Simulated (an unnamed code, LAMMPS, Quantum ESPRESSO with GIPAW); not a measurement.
# Melt-quench, DFT and GIPAW on a model germanate glass, part 3 of 3

LAMMPS, the unnamed code and Quantum ESPRESSO with GIPAW; PBE.

So far. Step 3 (Field gradients): Electrostatic potential energy in the ac plane at fractional y = 0.369, with atoms of Ge and Ca and O within 0.2 Å of it. With pseudopotentials it is smooth inside the atoms' cores, unlike the true potential.

## (5) GIPAW: job nmr

Level of this step: DFT, PBE, plane-wave PAW (pslibrary 1.0.0 recipes), scalar-relativistic, GIPAW shieldings (Quantum ESPRESSO with GIPAW).

A weak, long-wave magnetic field induces currents, and the field that they make at each nucleus is its shielding.

The input, nmr.in:

```
&inputgipaw
  job = 'nmr'
  prefix = 'x'
  tmp_dir = './tmp/'
  restart_mode = 'from_scratch'
  verbosity = 'low'
  q_gipaw = 0.01
  spline_ps = .true.
  conv_threshold = 1.0d-12
  use_nmr_macroscopic_shape = .false.
  pawproj(1) = .true.
  pawproj(2) = .true.
  pawproj(3) = .true.
/
```

On the command line:

```bash
mpirun -np 4 gipaw.x -in nmr.in > nmr.out
```

The log of the run:

```text
[banner, memory and clock lines left out]
[a note of our patched build left out]

     Parallelizing q-star over 1 images

     IMPORTANT: XC functional enforced from input :
     Exchange-correlation= PBE
                           (   1   4   3   4   0   0   0)
     Any further DFT definition will be discarded
     Please, verify this is what you really want

     Check: negative core charge=   -0.000004
[...]
projs nearly linearly dependent: l=0  n1,n2= 1, 2  s=  0.99170024
[...]
alpha_pv=     77.4788 eV

     spline_ps is .false., expect some extrapolation errors

     q-space interpolation up to    60.00 Rydberg

     GIPAW job: nmr
     NMR macroscopic correction: no
[...]
Computing the magnetic susceptibility     isolve=0    ethr=  0.1000E-11
     Starting from scratch
     k-point #    1 of     1      pool #  1

     End of magnetic susceptibility calculation

     f-sum rule (1st term):
          -266.7315          0.3040          0.2978
             0.3068       -266.8825          0.3370
             0.2857          0.3376       -266.9733

     f-sum rule (2nd term):
            -6.1706         -0.0196          0.0032
            -0.0193         -6.2037         -0.0112
             0.0023         -0.0115         -6.2015

     f-sum rule (should be  -273.1252):
          -272.9021          0.2845          0.3011
             0.2875       -273.0861          0.3258
             0.2880          0.3261       -273.1748

[... susceptibilities left out ...]
     Contributions to the NMR chemical shifts: -------------------------------

     Macroscopic shape contribution in ppm:                    0.00
             0.0000          0.0000          0.0000
             0.0000          0.0000          0.0000
             0.0000          0.0000          0.0000

     Core contribution in ppm:

     Atom  1  Ge  pos: (  0.055157  0.273805  0.033253)  core sigma:        2451.73
     Atom  2  Ge  pos: (  0.672235  0.353787  0.140089)  core sigma:        2451.73
     Atom  3  Ge  pos: (  0.796329  0.892156  0.189634)  core sigma:        2451.73
     Atom  4  Ge  pos: (  0.159598  0.630489  0.789073)  core sigma:        2451.73
     Atom  5  Ge  pos: (  0.537101 -0.008118  0.018424)  core sigma:        2451.73
     Atom  6  Ge  pos: (  0.898858  0.270997  0.673043)  core sigma:        2451.73
     Atom  7  Ge  pos: (  0.800702  0.923420  0.569601)  core sigma:        2451.73
     Atom  8  Ge  pos: (  0.200906  0.389568  0.405717)  core sigma:        2451.73
     Atom  9  Ca  pos: (  0.179662  1.029383  0.342202)  core sigma:        1265.05
     Atom 10  Ca  pos: (  0.853885  0.562938  0.451542)  core sigma:        1265.05
     Atom 11  Ca  pos: (  0.325865  0.628105  0.098662)  core sigma:        1265.05
     Atom 12  Ca  pos: (  0.818214  0.669262  0.902944)  core sigma:        1265.05
     Atom 13  Ca  pos: (  0.450774  0.761015  0.486995)  core sigma:        1265.05
     Atom 14  Ca  pos: (  0.187623  1.049371  0.746351)  core sigma:        1265.05
     Atom 15  Ca  pos: (  0.579475  0.175711  0.468453)  core sigma:        1265.05
     Atom 16  Ca  pos: (  0.460518  0.397000  0.783032)  core sigma:        1265.05
     Atom 17  O   pos: ( -0.007619  0.372631  0.469510)  core sigma:         271.07
     Atom 18  O   pos: (  0.661807  0.982549  1.026730)  core sigma:         271.07
     Atom 19  O   pos: (  0.704615  0.355723  0.670608)  core sigma:         271.07
     Atom 20  O   pos: (  0.878721  0.340753  0.065406)  core sigma:         271.07
     Atom 21  O   pos: (  0.353193  0.993147  0.544090)  core sigma:         271.07
[...]
Atom 40  O   pos: (  0.580193  0.541942  0.999826)  core sigma:         271.07

     Bare contribution in ppm:

     Atom  1  Ge  pos: (  0.055157  0.273805  0.033253)  bare sigma:          26.52
[...]
Atom  2  Ge  pos: (  0.672235  0.353787  0.140089)  bare sigma:          27.09
[...]
Atom 16  Ca  pos: (  0.460518  0.397000  0.783032)  Total sigma:        1037.80
[...]
Ca     16    anisotropy:     84.87    eta:    0.2004
[...]
Atom 17  O   pos: ( -0.007619  0.372631  0.469510)  Total sigma:          78.01
[...]
O      17    anisotropy:     65.96    eta:    0.5805
[...]
Atom 18  O   pos: (  0.661807  0.982549  1.026730)  Total sigma:         145.12
[...]
O      18    anisotropy:    -59.41    eta:    0.5782
[...]
Atom 19  O   pos: (  0.704615  0.355723  0.670608)  Total sigma:          59.61
[...]
O      19    anisotropy:    145.98    eta:    0.5917
[...]
Atom 20  O   pos: (  0.878721  0.340753  0.065406)  Total sigma:         127.75
[...]
O      20    anisotropy:     92.98    eta:    0.5119
[...]
Atom 21  O   pos: (  0.353193  0.993147  0.544090)  Total sigma:        -211.14
[...]
O      21    anisotropy:    163.44    eta:    0.2393
[...]
Atom 22  O   pos: (  0.008220  0.958761  0.540917)  Total sigma:          81.32
[...]
O      22    anisotropy:     91.38    eta:    0.5206
[...]
Atom 23  O   pos: (  0.364700  0.880935  0.192904)  Total sigma:          74.17
[...]
O      23    anisotropy:     76.82    eta:    0.8746
[...]
Atom 24  O   pos: (  0.805586  0.070847  0.606297)  Total sigma:         104.28
[...]
O      24    anisotropy:    -38.75    eta:    0.9942
[...]
Atom 25  O   pos: (  0.712299  0.745086  0.643338)  Total sigma:          72.39
[...]
O      25    anisotropy:     62.03    eta:    0.7041
[...]
Atom 26  O   pos: (  0.582165  0.156039  0.157143)  Total sigma:         136.97
[...]
O      26    anisotropy:     35.26    eta:    0.7371
[...]
Atom 27  O   pos: (  0.024384  0.063799  0.109075)  Total sigma:          87.54
[...]
O      27    anisotropy:   -118.14    eta:    0.4435
[...]
Atom 28  O   pos: (  0.692552  0.933096  0.376324)  Total sigma:         112.63
[...]
O      28    anisotropy:    -76.68    eta:    0.6233
[...]
Atom 29  O   pos: (  0.026208  0.249249  0.823561)  Total sigma:          45.41
[...]
O      29    anisotropy:   -146.02    eta:    0.3774
[...]
Atom 30  O   pos: (  0.969935  0.508172  0.713617)  Total sigma:          62.26
[...]
O      30    anisotropy:     57.25    eta:    0.6917
[...]
Atom 31  O   pos: (  0.324523  0.288151  0.543587)  Total sigma:          97.78
[...]
O      31    anisotropy:     77.74    eta:    0.9345
[...]
Atom 32  O   pos: (  0.248354  0.588713  0.353082)  Total sigma:          65.11
[...]
O      32    anisotropy:    110.98    eta:    0.5247
[...]
Atom 33  O   pos: (  0.346234  0.630291  0.697145)  Total sigma:          50.72
[...]
O      33    anisotropy:   -133.53    eta:    0.4211
[...]
Atom 34  O   pos: (  0.206420  0.481145  0.948402)  Total sigma:          50.71
[...]
O      34    anisotropy:   -127.96    eta:    0.9138
[...]
Atom 35  O   pos: (  0.652263  0.421050  0.336185)  Total sigma:          84.78
[...]
O      35    anisotropy:     21.52    eta:    0.3864
[...]
Atom 36  O   pos: (  0.197491  0.276523  0.217904)  Total sigma:          59.54
[...]
O      36    anisotropy:   -139.36    eta:    0.5954
[...]
Atom 37  O   pos: (  0.122331  0.808775  0.897256)  Total sigma:          79.66
[...]
O      37    anisotropy:    -85.96    eta:    0.3471
[...]
Atom 38  O   pos: (  0.436249  0.131564  0.856938)  Total sigma:         100.19
[...]
O      38    anisotropy:     74.35    eta:    0.7841
[...]
Atom 39  O   pos: (  0.861530  0.694566  0.188377)  Total sigma:          94.68
[...]
O      39    anisotropy:    -91.35    eta:    0.3978
[...]
Atom 40  O   pos: (  0.580193  0.541942  0.999826)  Total sigma:          88.48
[...]
O      40    anisotropy:     63.94    eta:    0.7950
[...]
```

Hardware: 4 MPI ranks of Arm Neoverse V2, shared host.

This build of gipaw.x prints that it isn't audited and that its numbers are no references by themselves.

The f-sum rule, a check on cutoff and mesh, is missed by at most 0.22 electrons on its diagonal, or 0.006 an atom. Its off-diagonal terms don't vanish on a single k-point.

## (6) Sites, surroundings and shifts

A spectrum shows classes of sites and no single atoms, so each atom is labelled by its neighbours.

The shieldings hold no macroscopic shape term. Neighbours count within bond cut-offs, each next neighbour once, also across a shared edge; Qn counts bridges to any network cation, and angles are those at anions between two network cations; modifiers count anions within a fixed reach (Li 2.6, Na and Ca 3.0, Sr 3.2, Ba 3.4, K 3.45 Å to O), and bonds to H stay out of an anion's mean; (×n) marks like atoms. Qn is a tetrahedron with n bridging anions; a number in brackets is a coordination number. C_Q is for 17O, 43Ca and 73Ge.

```csv
atom,surroundings,further,mean bond (Å),bridge angle (°),σ_iso (ppm),span (ppm),C_Q (MHz),η_Q
Ge1,Ge[5],next 5 Ge,1.884,133,1481,193,-22.4,0.48
Ge2,Ge[4],next 2 Ge,1.785,141,1312,287,39.9,0.77
Ge3,Ge[4],next 3 Ge,1.778,124,1312,258,32.2,0.22
Ge4,Ge[4],next 2 Ge,1.778,125,1275,335,-50.5,0.57
Ge5,Ge[4],next 2 Ge,1.781,125,1296,297,38.0,0.80
Ge6,Ge[5],next 4 Ge,1.885,130,1444,503,50.2,0.62
Ge7,Ge[4],next 2 Ge,1.776,130,1275,226,-41.8,0.12
Ge8,Ge[4],next 2 Ge,1.789,133,1307,316,36.5,0.72
Ca9,Ca[5],-,2.322,-,1009,118,-5.43,0.81
Ca10,Ca[6],-,2.473,-,1075,66,3.23,0.83
Ca11,Ca[5],-,2.404,-,1043,107,4.43,0.50
Ca12,Ca[6],-,2.497,-,1080,100,-3.82,0.52
Ca13,Ca[6],-,2.461,-,1049,125,2.70,0.09
Ca14,Ca[6],-,2.475,-,1058,68,-3.70,0.54
Ca15,Ca[7],-,2.495,-,1030,151,4.97,0.77
Ca16,Ca[6],-,2.384,-,1038,91,3.37,0.50
O17,bridging Ge-O-Ge,near 1 Ca,1.839,132,78.0,-,-7.23,0.66
O18,bridging Ge-O-Ge,-,1.799,115,145.1,-,6.58,0.94
O19,non-bridging Ge-O,near 3 Ca,1.763,-,59.6,-,-6.79,0.27
O20,bridging Ge-O-Ge,near 1 Ca,1.829,146,127.8,-,-8.46,0.43
O21,free O,near 4 Ca,2.210,-,-211.1,-,0.55,0.37
O22,non-bridging Ge-O,near 2 Ca,1.738,-,81.3,-,-5.53,0.25
O23,non-bridging Ge-O,near 3 Ca,1.762,-,74.2,-,-6.12,0.13
O24,bridging Ge-O-Ge,near 1 Ca,1.837,139,104.3,-,-7.40,0.43
O25,non-bridging Ge-O,near 3 Ca,1.765,-,72.4,-,-5.63,0.26
O26,bridging Ge-O-Ge,near 1 Ca,1.820,136,137.0,-,-7.15,0.64
O27,bridging Ge-O-Ge,near 1 Ca,1.827,137,87.5,-,-7.93,0.59
O28,bridging Ge-O-Ge,near 2 Ca,1.826,120,112.6,-,-6.26,0.79
O29,bridging Ge-O-Ge,near 1 Ca,1.849,126,45.4,-,-7.83,0.91
O30,bridging Ge-O-Ge,near 2 Ca,1.924,125,62.3,-,-5.80,0.42
O31,non-bridging Ge-O,near 3 Ca,1.756,-,97.8,-,-6.66,0.06
O32,non-bridging Ge-O,near 2 Ca,1.758,-,65.1,-,-6.28,0.22
O33,non-bridging Ge-O,near 2 Ca,1.730,-,50.7,-,-6.52,0.07
O34,bridging Ge-O-Ge,near 2 Ca,1.866,125,50.7,-,-6.21,0.56
O35,non-bridging Ge-O,near 2 Ca,1.732,-,84.8,-,-6.49,0.06
O36,bridging Ge-O-Ge,near 1 Ca,1.881,134,59.5,-,-7.58,0.70
O37,non-bridging Ge-O,near 3 Ca,1.762,-,79.7,-,-5.26,0.20
O38,non-bridging Ge-O,near 2 Ca,1.729,-,100.2,-,-6.60,0.04
O39,non-bridging Ge-O,near 2 Ca,1.731,-,94.7,-,-6.40,0.32
O40,non-bridging Ge-O,near 3 Ca,1.767,-,88.5,-,-6.12,0.09
```

Gathered by surroundings (P_Q = |C_Q| (1 + η²/3)^½):

```csv
nucleus,surroundings,atoms,scale,mean (ppm),range (ppm),mean P_Q (MHz)
17O,free O,1,σ_iso,-211.1,-,0.56
17O,non-bridging Ge-O,12,σ_iso,79.1,50.7 to 100.2,6.24
17O,bridging Ge-O-Ge,11,σ_iso,91.8,45.4 to 145.1,7.64
43Ca,Ca[5],2,σ_iso,1026,1009 to 1043,5.31
43Ca,Ca[7],1,σ_iso,1030,-,5.45
43Ca,Ca[6],5,σ_iso,1060,1038 to 1080,3.53
73Ge,Ge[4],6,σ_iso,1296,1275 to 1312,42.09
73Ge,Ge[5],2,σ_iso,1462,1444 to 1481,38.24
```

## (7) Summary of results

```yaml
non_bridging_anions_per_network_cation: 1.50
17o_free_o: 1 atom, mean σ_iso -211.1 ppm, mean P_Q 0.56 MHz
17o_non_bridging_ge_o: 12 atoms, mean σ_iso 79.1 ppm, mean P_Q 6.24 MHz
17o_bridging_ge_o_ge: 11 atoms, mean σ_iso 91.8 ppm, mean P_Q 7.64 MHz
43ca_ca_with_5_neighbours: 2 atoms, mean σ_iso 1026 ppm, mean P_Q 5.31 MHz
43ca_ca_with_7_neighbours: 1 atom, mean σ_iso 1030 ppm, mean P_Q 5.45 MHz
43ca_ca_with_6_neighbours: 5 atoms, mean σ_iso 1060 ppm, mean P_Q 3.53 MHz
73ge_ge_with_4_neighbours: 6 atoms, mean σ_iso 1296 ppm, mean P_Q 42.09 MHz
73ge_ge_with_5_neighbours: 2 atoms, mean σ_iso 1462 ppm, mean P_Q 38.24 MHz
```

In words: The 40 atoms fall into 8 classes of surroundings; 17O covers σ_iso -211.1 to 145.1 ppm over free O, non-bridging Ge-O and bridging Ge-O-Ge. Non-bridging oxygens have smaller couplings than bridging ones (mean P_Q 6.2 against 7.6 MHz), as their bonds to the modifiers are more ionic. The 43Ca shift (read from the shieldings) falls as the mean bond lengthens (correlation -0.72 over 8 atoms). Higher coordination shields Ge: the mean shift (read from the shieldings) drops by 166 ppm for each further neighbour. Over the 5 sites of class Ca[6], σ_iso rises with the mean bond length, by 3.4 ppm for each 0.01 Å (correlation +0.84; few points, so a rough guide). The cell grew by 6.4 % in volume. The shares of structural units belong to this one small cell, cooled at 100 K/ps, and are not those of a real glass; strain and the lack of motion tend to raise C_Q of tetrahedral and modifier sites. In tests on four oxide crystals this set-up gave field gradients 4 to 9 % above those of a second PAW code at oxygen, and 6 % below at Al in corundum. Semilocal functionals place the empty d states of Ca too low, which deshields neighbouring O and F too much. The response used a single k-point, (¼, ¼, ¼). In tests on three oxide cells of about 25 atoms that left errors of 1 to 3.5 ppm on Si and Al, under 1 ppm on B, Li and H and 5 to 12 ppm on O (r.m.s., against a shifted 2×2×2 mesh); other nuclei were not tested. Spans missed by up to 10 ppm on Si and Al and by tens of ppm on O, so none are given for anions.

[Banner, clock, file and message-heading lines were taken out of the pw.x and gipaw.x logs.]

[Logs are printed without paths, hosts, clocks, repeated set-up lines and the standing remarks that a program may print on its own settings, such as how far it seeks lower states.]

[Hosts, paths, dates, database ids (printed as entryN), source tags and the programs' standing remarks are cut or masked in the printed files.]

[Where a shifted k mesh is named, it is that of the shielding runs; field gradients and relaxations by the unnamed code can have run on the unshifted mesh.]

[This study's Quantum ESPRESSO runs used a patched development version (8.0dev).]
